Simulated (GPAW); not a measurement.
# K K ELNES/XANES of KCrF3 (P4/mmm) from DFT

Aim: the near-edge shape at the K K edge of KCrF3 (P4/mmm), and what the core hole does to it.

Method: X-ray absorption from dipole matrix elements to empty bands, plane-wave PAW LDA+U, in GPAW 26.7.0.

## Step 1: Set-up

Symmetry: P4/mmm, No. 123, tetragonal system. Conventional cell: a = 4.094 Å, b = 4.094 Å, c = 4.601 Å, α = 90.00°, β = 90.00°, γ = 90.00°. Nearest to Cr lie 6 F at 2.05 to 2.30 Å. Nearest to K lie 12 F at 2.89 to 3.08 Å. F has 2 Cr at 2.05 Å and 4 K at 3.08 Å nearest. F has 2 Cr at 2.30 Å and 4 K at 2.89 Å nearest. Farther neighbours and most contacts between anions are not listed.

Coordinates:

```cif
data_structure
_symmetry_space_group_name_H-M 'P4/mmm'
_symmetry_Int_Tables_number 123
_cell_length_a 4.0936
_cell_length_b 4.0936
_cell_length_c 4.6006
_cell_angle_alpha 90.000
_cell_angle_beta 90.000
_cell_angle_gamma 90.000
_cell_volume 77.10
loop_
_atom_site_label
_atom_site_type_symbol
_atom_site_symmetry_multiplicity
_atom_site_Wyckoff_symbol
_atom_site_fract_x
_atom_site_fract_y
_atom_site_fract_z
_atom_site_occupancy
Cr1 Cr 1 a 0.00000 0.00000 0.00000 1
K1 K 1 d 0.50000 0.50000 0.50000 1
F1 F 2 f 0.50000 0.00000 0.00000 1
F2 F 1 b 0.00000 0.00000 0.50000 1
```

## Step 2: Ground state of the crystal

The ground state comes first: it tells whether the system has a gap, which decides how the excited electron is treated.

scf.py reads:

```python
import numpy as np
from ase import Atoms
from ase.parallel import parprint, paropen
from gpaw import GPAW, PW, FermiDirac, Mixer, MixerDif, setup_paths
from gpaw.test import gen
setup_paths.insert(0, '.')
gen('K', name='nch1s', xcname='LDA', corehole=(1, 0, 0), write_xml=True)
from gpaw.mpi import world
world.barrier()

atoms = Atoms('CrKF3',
    cell=[[4.09361, 0, 0],
     [0, 4.09361, 0],
     [0, 0, 4.600637]],
    scaled_positions=[[0, 0, 0],
     [0.5, 0.5, 0.5],
     [0.5, 0, 0],
     [0, 0.5, 0],
     [0, 0, 0.5]],
    magmoms=[3.0, 0.0, 0.0, 0.0, 0.0],
    pbc=True)
atoms.calc = calc = GPAW(legacy_gpaw=True, mode=PW(500), xc='LDA', setups={'Cr': ':d,3', 1: 'nch1s'},
    kpts={'size': (6, 6, 6), 'gamma': True}, occupations=FermiDirac(0.05),
    charge=0, mixer=MixerDif(0.05, 8, 50), maxiter=150,
    convergence={'density': 0.0001}, txt='scf.txt')
energy = atoms.get_potential_energy() + calc.get_reference_energy()
ef = calc.get_fermi_level()
out = dict(energy=energy, fermi=ef, forces=atoms.get_forces().tolist(), magmoms=atoms.get_magnetic_moments().tolist())
parprint(f'all-electron energy {energy:.4f} eV, Fermi level {ef:.4f} eV')
ev = np.array([[calc.get_eigenvalues(k, s) for k in range(len(calc.get_ibz_k_points()))] for s in range(calc.get_number_of_spins())])
out['homo'], out['lumo'], out['counts'] = ev[ev < ef].max(), ev[ev > ef].min(), sorted(set((ev < ef).sum((0, 2)).tolist()))
out['filled'] = (ev[:, 0] < ef).sum(1).tolist()
import json
with paropen('out.json', 'w') as f:
    json.dump(out, f)
```

On the command line:

```
$ OMP_NUM_THREADS=1 mpirun -n 4 gpaw python scf.py
```

Numbers of over 12 decimals in the logs are rounded to 6 here.

The program printed:

```text
Input parameters:
  convergence: {density: 0.0001}
  kpts: {gamma: True,
         size: (6, 6, 6)}
  maxiter: 150
  mixer: {backend: pulay,
          beta: 0.05,
          method: difference,
          nmaxold: 8,
          weight: 50}
  mode: {ecut: 500.0,
         name: pw}
  occupations: {fixmagmom: False,
                name: fermi-dirac,
                width: 0.05}
  setups: {1: nch1s,
           Cr: :d,3}

Initialize ...

[... PAW data sets ...]

Reference energy: -52964.229724  # eV

Spin-polarized calculation.
Initial magnetic moment: 3.000000

[... convergence settings ...]
Symmetries present (total): 16
  [... symmetry matrices ...]

216 k-points: 6 x 6 x 6 Monkhorst-Pack grid + [1/12,1/12,1/12]
40 k-points in the irreducible part of the Brillouin zone
       k-points in crystal coordinates                weights
   0:     0.00000000    0.00000000    0.00000000          1/216
   1:     0.00000000    0.00000000    0.16666667          2/216
   2:     0.00000000    0.00000000    0.33333333          2/216
   3:     0.00000000    0.00000000    0.50000000          1/216
   4:     0.16666667    0.00000000    0.00000000          4/216
   5:     0.16666667    0.00000000    0.16666667          8/216
   6:     0.16666667    0.00000000    0.33333333          8/216
   7:     0.16666667    0.00000000    0.50000000          4/216
   8:     0.16666667    0.16666667    0.00000000          4/216
   9:     0.16666667    0.16666667    0.16666667          8/216
          ...
  39:     0.50000000    0.50000000    0.50000000          1/216

Wave functions: Plane wave expansion
  Cutoff energy: 500.000 eV
  Number of coefficients (min, max): 1928, 1981
  Pulay-stress correction: 0.000000 eV/Ang^3 (de/decut=0.000000)
  Using FFTW library
  Wavefunction extrapolation:
    Improved wavefunction reuse through dual PAW basis

Occupation numbers: Fermi-Dirac:
  width: 0.0500  # eV

Eigensolver
   Davidson(niter=2)

Densities:
  Coarse grid: 24*24*24 grid
  Fine grid: 48*48*48 grid
  Total Charge: 0.000000

Density mixing:
  Method: difference
  Backend: pulay
  Linear mixing parameter: 0.05
  old densities: 8
  Width of damping distribution: 1.1
  Damping of long wavelength oscillations: 50

[... Hamiltonian set-up ...]
Number of atoms: 5
Number of atomic orbitals: 26
Number of bands in calculation: 26
Number of valence electrons: 36
Bands to converge: occupied

... initialized

Initializing position-dependent things.

Density initialized from atomic densities
Creating initial wave functions:
  26 bands from LCAO basis set

Positions:
   0 Cr     0.000000    0.000000    0.000000    ( 0.0000,  0.0000,  3.0000)
   1 K      2.046805    2.046805    2.300318    ( 0.0000,  0.0000,  0.0000)
   2 F      2.046805    0.000000    0.000000    ( 0.0000,  0.0000,  0.0000)
   3 F      0.000000    2.046805    0.000000    ( 0.0000,  0.0000,  0.0000)
   4 F      0.000000    0.000000    2.300318    ( 0.0000,  0.0000,  0.0000)

Unit cell:
           periodic     x           y           z      points  spacing
  1. axis:    yes    4.093610    0.000000    0.000000    24     0.1706
  2. axis:    yes    0.000000    4.093610    0.000000    24     0.1706
  3. axis:    yes    0.000000    0.000000    4.600637    24     0.1917

  Lengths:   4.093610   4.093610   4.600637
  Angles:   90.000000  90.000000  90.000000

Effective grid spacing dv^(1/3) = 0.1773

iter:   1   -29.476312                   +2.9941
iter:   2   -30.806858   -0.85  -1.25    +3.6982
iter:   3   -30.657901   -1.37  -1.27    +4.0039
iter:   4   -30.187347   -1.12  -1.33    +4.0032
iter:   5   -30.209557   -2.30  -1.51    +4.0011
iter:   6   -30.355548   -1.64  -1.56    +3.9980
iter:   7   -30.385992   -1.52  -2.20    +3.9993
iter:   8   -30.350447   -2.50  -1.93    +4.0000
iter:   9   -30.352785   -2.70  -1.98    +3.9999
iter:  10   -30.348856c  -3.00  -1.98    +4.0000
iter:  11   -30.285649   -1.64  -1.99    +4.0000
iter:  12   -30.291628   -2.60  -2.49    +4.0000
iter:  13   -30.291072c  -3.46  -2.36    +4.0000
iter:  14   -30.286710c  -3.52  -2.38    +4.0000
iter:  15   -30.285829c  -3.97  -2.50    +4.0000
iter:  16   -30.281109c  -3.39  -2.56    +4.0000
iter:  17   -30.280788c  -4.28  -2.86    +4.0000
iter:  18   -30.280329c  -4.46  -2.92    +4.0000
[...]
iter:  23   -30.279966c  -5.47  -3.80    +4.0000
iter:  24   -30.279959c  -6.18  -3.92    +4.0000
iter:  25   -30.279955c  -6.00  -3.96    +4.0000
iter:  26   -30.279962c  -5.48  -4.30c   +4.0000
iter:  27   -30.279955c  -5.82  -4.28c   +4.0000
iter:  28   -30.279954c  -6.43  -4.40c   +4.0000
iter:  29   -30.279954c  -7.39  -4.64c   +4.0000
iter:  30   -30.279954c  -7.35  -4.71c   +4.0000
iter:  31   -30.279954c  -7.77c -4.76c   +4.0000

Converged after 31 iterations.

Dipole moment: (0.000000, 0.000000, 0.000000) |e|*Ang

Total magnetic moment: (0.000000, 0.000000, 4.000000)
Local magnetic moments:
   0 Cr ( 0.000000,  0.000000,  3.570261)
   1 K  ( 0.000000,  0.000000,  0.000006)
   2 F  ( 0.000000,  0.000000,  0.010423)
   3 F  ( 0.000000,  0.000000,  0.010423)
   4 F  ( 0.000000,  0.000000,  0.038714)

Energy contributions relative to reference atoms: (reference = -52964.229724)

Kinetic:        +19.031149
Potential:      -21.041517
External:        +0.000000
XC:             -28.373924
Entropy (-ST):   -0.000000
Local:           +0.104337
SIC:             +0.000000
--------------------------
Free energy:    -30.279954
Extrapolated:   -30.279954

Spin contamination: 0.023243 electrons
Showing only first 2 kpts
                      Up                     Down
 Kpt  Band  Eigenvalues  Occupancy  Eigenvalues  Occupancy
  0    16      0.49596    1.00000      5.46645    0.00000
  0    17      1.09857    1.00000      7.14544    0.00000
  0    18      1.09857    1.00000      7.47990    0.00000
  0    19      1.69933    1.00000      7.47990    0.00000

  1    16      0.49763    1.00000      5.86099    0.00000
  1    17      1.21935    1.00000      7.16354    0.00000
  1    18      1.21935    1.00000      7.59664    0.00000
  1    19      2.06501    1.00000      7.59664    0.00000

Fermi level: 4.30653

Gap: 1.351 eV
Transition (v -> c):
  (s=0, k=39, n=19, [0.50, 0.50, 0.50]) -> (s=0, k=0, n=20, [0.00, 0.00, 0.00])
Direct/indirect transitions are different
Direct gap: 2.238 eV
Transition at: (s=0, k=3, n=19, [0.00, 0.00, 0.50])

Forces in eV/Ang:
  0 Cr    0.00000    0.00000    0.00000
  1 K     0.00000    0.00000    0.00000
  2 F     0.00000    0.00000    0.00000
  3 F     0.00000   -0.00000    0.00000
  4 F    -0.00000   -0.00000    0.00000
Scalar-relativistic atomic LDA calculation for K (Potassium, Z=19)
Core hole in 1s state (1s occupation: 2.0)
600 radial gridpoints.
|------------------------------------------------|
|------------------------------------------------|
[... the atom generator's iteration count ...]

Energy contributions:
-------------------------
Kinetic:     +603.629459
XC:           -31.781403
Potential:  -1172.356607
-------------------------
Total:       -600.508551

state      eigenvalue         ekin         rmax
-----------------------------------------------
1s^2.0 :  -129.023652   173.465960        0.053
2s^2.0 :   -12.943555    28.374506        0.319
2p^6.0 :   -10.290743    27.445434        0.263
3s^2.0 :    -1.292727     5.171372        1.076
3p^6.0 :    -0.692304     4.089400        1.153
4s^1.0 :    -0.089213     0.396780        4.027
-----------------------------------------------
(units: Bohr and Hartree)

Generating PAW setup
Kinetic energy of the core from tauc = 570.654399
Cutoffs:
rc(s)=2.120
rc(p)=2.090
rc(d)=1.770
rc(vbar)=2.070
rc(comp)=2.090
rc(nct)=2.120

Kinetic energy of the core states: 568.353535
Charge: 0.0
Core electrons: 10.0
Valence electrons: 9.0
Pseudo-core charge: 0.000523
Shape function alpha=2.289
Pseudo-electron charge 7.262086
state    eigenvalue         norm
--------------------------------
3s(2) :    -1.292727     0.968078
4s(1) :    -0.089213     0.996153
3p(6) :    -0.692304     0.721542
*p    :     0.307696
*d    :     0.000000
--------------------------------

Diagonalizing with gridspacing h=0.050

state   all-electron     PAW
-------------------------------
3s:      -1.292727    -1.293301
3p:      -0.692304    -0.693571
*d:                    0.006385
*f:                    0.053587
-------------------------------
all-electron energy -52994.5097 eV, Fermi level 4.3065 eV
```

Run time: 38 s. Hardware: 4 MPI ranks of Arm Neoverse V2, shared host; peak memory 0.24 GiB; 2.5 min of CPU time.

The mesh shows a gap of 1.35 eV, so the hole is first treated in a charged cell, without the excited electron.

Site moments (μB): 3.57, 0.00, 0.01, 0.01, 0.04.

## Step 3: Spectrum without a core hole, K atom 2

Without a hole the spectrum is the empty density of states of the right symmetry on the absorber, weighted by matrix elements. It needs only the small cell and serves as the baseline. The data set with a hole of occupation 0 only carries the core orbital.

The absorber has 4 F at 2.89 Å and 8 F at 3.08 Å (distorted cuboctahedral, site symmetry 4/mmm).

xas.py reads:

```python
import numpy as np
from ase import Atoms
from ase.parallel import parprint, paropen
from gpaw import GPAW, PW, FermiDirac, Mixer, MixerDif, setup_paths
from gpaw.test import gen
setup_paths.insert(0, '.')
gen('K', name='nch1s', xcname='LDA', corehole=(1, 0, 0), write_xml=True)
from gpaw.mpi import world
world.barrier()

atoms = Atoms('CrKF3',
    cell=[[4.09361, 0, 0],
     [0, 4.09361, 0],
     [0, 0, 4.600637]],
    scaled_positions=[[0, 0, 0],
     [0.5, 0.5, 0.5],
     [0.5, 0, 0],
     [0, 0.5, 0],
     [0, 0, 0.5]],
    magmoms=[3.0, 0.0, 0.0, 0.0, 0.0],
    pbc=True)
atoms.calc = calc = GPAW(legacy_gpaw=True, mode=PW(500), xc='LDA', setups={'Cr': ':d,3', 1: 'nch1s'},
    kpts={'size': (6, 6, 6), 'gamma': True}, occupations=FermiDirac(0.02),
    charge=0, mixer=MixerDif(0.05, 8, 50), maxiter=150,
    convergence={'density': 0.0001}, txt='scf.txt')
energy = atoms.get_potential_energy() + calc.get_reference_energy()
ef = calc.get_fermi_level()
out = dict(energy=energy, fermi=ef, forces=atoms.get_forces().tolist(), magmoms=atoms.get_magnetic_moments().tolist())
parprint(f'all-electron energy {energy:.4f} eV, Fermi level {ef:.4f} eV')
ev = np.array([[calc.get_eigenvalues(k, s) for k in range(len(calc.get_ibz_k_points()))] for s in range(calc.get_number_of_spins())])
out['homo'], out['lumo'], out['counts'] = ev[ev < ef].max(), ev[ev > ef].min(), sorted(set((ev < ef).sum((0, 2)).tolist()))
out['filled'] = (ev[:, 0] < ef).sum(1).tolist()

from ase.units import Ha
from gpaw.xas import dipole_matrix_elements
nb = int(calc.get_number_of_electrons() / 2) + 54
top, nb = nb, nb + 8 + nb // 12
nscf = calc.fixed_density(kpts={'size': (6, 6, 5), 'gamma': True}, nbands=nb,
    convergence={'bands': top, 'eigenstates': 1e-5}, maxiter=60, txt='nscf.txt')
cell = atoms.cell.array
ops = [cell.T @ U.T @ np.linalg.inv(cell.T) for U in nscf.wfs.kd.symmetry.op_scc]
filled = [20, 16]  # bands filled in the ground state, by spin
E = np.arange(-25, 34, 0.1)
fwhm = np.interp(E, [4, 25], [0.9, 3.5])
Y, X, zero, highest = 0, 0, 1e9, 1e9
for spin in range(nscf.get_number_of_spins()):
    wfs = nscf.wfs
    A = dipole_matrix_elements(wfs.setups[1])
    eps = np.zeros((wfs.kd.nibzkpts, nb))
    d = np.zeros((3, A.shape[1], wfs.kd.nibzkpts, nb), complex)
    for kpt in wfs.kpt_u:
        if kpt.s == spin and 1 in kpt.P_ani:
            eps[kpt.k] = kpt.eps_n * Ha
            d[:, :, kpt.k] = (kpt.weight * wfs.nspins / 2) ** 0.5 * np.inner(A, kpt.P_ani[1])
    world.sum(eps)
    world.sum(d)
    T = np.einsum('amkn,bmkn->abkn', d, d.conj()).real
    T = sum(np.einsum('ai,ijkn,bj->abkn', R, T, R) for R in ops) / len(ops)
    empty = np.ones_like(eps, bool) & (np.arange(nb) >= filled[spin])
    zero, highest = min(zero, eps[empty].min()), min(highest, eps[:, top - 1].min())
    lines = [(eps, T, empty)] if spin == 0 else lines + [(eps, T, empty)]
for eps, T, empty in lines:
    f = np.einsum('aakn->akn', T).reshape(3, -1)
    x = eps.ravel() - zero
    w = np.interp(x, E, fwhm) / 2.35482
    g = np.exp(-0.5 * ((E[:, None] - x) / w) ** 2) / (w * (2 * np.pi) ** 0.5)
    Y = Y + (f * empty.ravel()) @ g.T
    X = X + (f * ~empty.ravel()) @ g.T
out.update(E=E.round(2).tolist(), xas=Y.tolist(), xes=X.tolist(), zero=zero, valid=highest - zero, nk=len(eps), nb=nb)
for i in range(0, len(E), 10):
    parprint(f'{E[i]:7.2f}', *(f'{v:10.3e}' for v in Y[:, i]))
import json
with paropen('out.json', 'w') as f:
    json.dump(out, f)
```

On the command line:

```
$ OMP_NUM_THREADS=1 mpirun -n 4 gpaw python xas.py
```

The program printed:

```text
Input parameters:
  convergence: {density: 0.0001}
  kpts: {gamma: True,
         size: (6, 6, 6)}
  maxiter: 150
  mixer: {backend: pulay,
          beta: 0.05,
          method: difference,
          nmaxold: 8,
          weight: 50}
  mode: {ecut: 500.0,
         name: pw}
  occupations: {fixmagmom: False,
                name: fermi-dirac,
                width: 0.02}
  setups: {1: nch1s,
           Cr: :d,3}

[...]
3s:      -1.292727    -1.293301
3p:      -0.692304    -0.693571
*d:                    0.006385
*f:                    0.053587
-------------------------------
all-electron energy -52994.5097 eV, Fermi level 4.3728 eV
 -25.00 5.142e-254 5.142e-254 9.757e-254
 -24.00 2.983e-244 2.983e-244 5.644e-244
 -23.00 1.102e-234 1.102e-234 2.077e-234
 -22.00 2.591e-225 2.591e-225 4.866e-225
[...]
32.00  3.549e-06  3.549e-06  4.273e-06
  33.00  3.130e-06  3.130e-06  3.335e-06
[key lines of the parts left out:]
Converged after 39 iterations.
Dipole moment: (-0.000000, -0.000000, 0.000000) |e|*Ang
Free energy:    -30.279954
Fermi level: 4.37283
```

Elapsed: 78 s, on 4 MPI ranks; peak memory 0.35 GiB; 5.2 min of CPU time.

The K K spectrum, K atom 2, no core hole (energy from the lowest empty level; intensity scaled to a mean of 1 over the first 20 eV; polarised curves are means over the symmetry-equivalent atoms):

```csv
E (eV),isotropic,ε ⊥ c,ε ∥ c
-2.0,0.00,0.00,0.00
-1.4,0.00,0.00,0.00
-0.8,0.00,0.00,0.00
-0.2,0.00,0.00,0.00
0.4,0.02,0.03,0.01
1.0,0.06,0.07,0.05
1.6,0.11,0.11,0.10
2.2,0.27,0.28,0.26
2.8,0.42,0.41,0.45
3.4,0.59,0.52,0.73
4.0,0.86,0.81,0.96
4.6,1.03,1.08,0.92
5.2,0.99,1.17,0.62
5.8,0.67,0.79,0.42
6.4,0.63,0.64,0.62
7.0,0.93,0.68,1.42
7.6,1.31,0.77,2.39
8.2,1.73,1.04,3.12
8.8,2.15,1.56,3.33
9.4,2.42,2.24,2.78
10.0,2.52,2.88,1.80
10.6,2.38,3.07,1.01
11.2,1.94,2.59,0.63
11.8,1.38,1.82,0.50
12.4,0.95,1.19,0.46
13.0,0.70,0.81,0.49
13.6,0.58,0.58,0.60
14.2,0.54,0.44,0.75
14.8,0.56,0.41,0.87
15.4,0.64,0.49,0.94
16.0,0.77,0.66,0.99
16.6,0.91,0.86,1.00
17.2,1.01,1.02,0.99
17.8,1.05,1.10,0.95
18.4,1.03,1.10,0.88
19.0,0.98,1.06,0.82
19.6,0.95,1.03,0.79
20.2,0.95,1.03,0.79
20.8,0.95,1.03,0.80
21.4,0.95,1.01,0.81
22.0,0.92,0.98,0.81
22.6,0.87,0.91,0.80
23.2,0.82,0.84,0.77
23.8,0.76,0.76,0.77
24.4,0.72,0.69,0.78
25.0,0.70,0.63,0.83
25.6,0.70,0.61,0.89
26.2,0.74,0.62,0.98
26.8,0.83,0.69,1.11
27.4,0.96,0.80,1.27
28.0,1.13,0.95,1.48
28.6,1.33,1.14,1.71
29.2,1.55,1.35,1.95
29.8,1.74,1.54,2.14
30.4,1.88,1.69,2.26
31.0,1.93,1.76,2.27
```

Main maxima below 30 eV (height): 4.9 eV (1.05), 10.0 eV (2.52) and 17.8 eV (1.05). A K edge sees empty p states on the absorber.

The same matrix elements for filled bands give the K K emission of K atom 2 (ground-state approximation; energy from the lowest empty level, largest value 1):

```csv
E (eV),emission
-24.00,0.00
-23.25,0.00
-22.50,0.00
-21.75,0.00
-21.00,0.00
-20.25,0.00
-19.50,0.00
-18.75,0.00
-18.00,0.00
-17.25,0.00
-16.50,0.00
-15.75,0.11
-15.00,1.00
-14.25,0.24
-13.50,0.00
-12.75,0.00
-12.00,0.00
-11.25,0.00
-10.50,0.00
-9.75,0.00
-9.00,0.00
-8.25,0.00
-7.50,0.01
-6.75,0.01
-6.00,0.01
-5.25,0.00
-4.50,0.00
-3.75,0.00
-3.00,0.00
-2.25,0.00
-1.50,0.00
-0.75,0.00
0.00,0.00
0.75,0.00
1.50,0.00
2.25,0.00
3.00,0.00
```

Emission maxima: -15.0 eV (1.00).

## Step 4: Reference energy of the supercell

The photon energy needs a difference of total energies, so the cell and mesh of the coming hole run are first run without a hole.

scf.py: that of step 2 with these lines changed.

```diff
@@ -10,15 +10,30 @@
 
-atoms = Atoms('CrKF3',
-    cell=[[4.09361, 0, 0],
-     [0, 4.09361, 0],
-     [0, 0, 4.600637]],
+atoms = Atoms('Cr4K4F12',
+    cell=[[4.09361, 4.09361, 4.600637],
+     [-4.09361, 4.09361, -4.600637],
+     [-4.09361, 4.09361, 4.600637]],
     scaled_positions=[[0, 0, 0],
-     [0.5, 0.5, 0.5],
+     [0.5, 0.5, 0],
+     [0, 0.5, 0.5],
+     [0.5, 0, 0.5],
      [0.5, 0, 0],
      [0, 0.5, 0],
-     [0, 0, 0.5]],
-    magmoms=[3.0, 0.0, 0.0, 0.0, 0.0],
+     [0.5, 0.5, 0.5],
+     [0, 0, 0.5],
+     [0.25, 0, 0.75],
+     [0.75, 0.5, 0.75],
+     [0.25, 0.5, 0.25],
+     [0.75, 0, 0.25],
+     [0.25, 0.25, 0],
+     [0.75, 0.75, 0],
+     [0.25, 0.75, 0.5],
+     [0.75, 0.25, 0.5],
+     [0, 0.75, 0.25],
+     [0.5, 0.25, 0.25],
+     [0, 0.25, 0.75],
+     [0.5, 0.75, 0.75]],
+    magmoms=[3.0, 3.0, 3.0, 3.0, 0.0, 0.0, 0.0, 0.0, 0.0, 0.0, 0.0, 0.0, 0.0, 0.0, 0.0, 0.0, 0.0, 0.0, 0.0, 0.0],
     pbc=True)
-atoms.calc = calc = GPAW(legacy_gpaw=True, mode=PW(500), xc='LDA', setups={'Cr': ':d,3', 1: 'nch1s'},
-    kpts={'size': (6, 6, 6), 'gamma': True}, occupations=FermiDirac(0.05),
+atoms.calc = calc = GPAW(legacy_gpaw=True, mode=PW(500), xc='LDA', setups={'Cr': ':d,3', 4: 'nch1s'},
+    kpts={'size': (3, 3, 3), 'gamma': True}, occupations=FermiDirac(0.02),
     charge=0, mixer=MixerDif(0.05, 8, 50), maxiter=150,
```

On the command line:

```
$ OMP_NUM_THREADS=1 mpirun -n 4 gpaw python scf.py
```

The program printed:

```text
Input parameters:
  convergence: {density: 0.0001}
  kpts: {gamma: True,
         size: (3, 3, 3)}
  maxiter: 150
  mixer: {backend: pulay,
          beta: 0.05,
          method: difference,
          nmaxold: 8,
          weight: 50}
  mode: {ecut: 500.0,
         name: pw}
  occupations: {fixmagmom: False,
                name: fermi-dirac,
                width: 0.02}
  setups: {4: nch1s,
           Cr: :d,3}

[...]
3s(2) :    -1.292727     0.968078
4s(1) :    -0.089213     0.996153
3p(6) :    -0.692304     0.721542
*p    :     0.307696
*d    :     0.000000
--------------------------------

Diagonalizing with gridspacing h=0.050

state   all-electron     PAW
-------------------------------
3s:      -1.292727    -1.293301
3p:      -0.692304    -0.693571
*d:                    0.006385
*f:                    0.053587
-------------------------------
all-electron energy -211978.0435 eV, Fermi level 4.4027 eV
[key lines of the parts left out:]
Converged after 32 iterations.
Dipole moment: (-0.000000, -0.000000, 0.000000) |e|*Ang
Free energy:   -121.124647
Fermi level: 4.40274
```

The job ended after 4.4 min (4 MPI ranks; peak memory 0.41 GiB).

Reference energy: -211978.043 eV with the cores included.

[end of part 1 of 3]

[Banner, clock and machine lines of the logs are left out without a mark of their own.]

[Logs are printed without paths, hosts, clocks, repeated set-up lines and the standing remarks that a program may print on its own settings, such as how far it seeks lower states.]

[Hosts, paths, dates, database ids (printed as entryN), source tags and the programs' standing remarks are cut or masked in the printed files.]

[Lists of maxima count a maximum above −3 eV only where it reaches 4 % of the highest in the window and stands out from its surroundings by 2 % of it (1.5 % where it reaches 55 %); shoulders and weaker maxima are passed over, and of the rest the first, up to two pre-edge ones and the few strongest are named.]
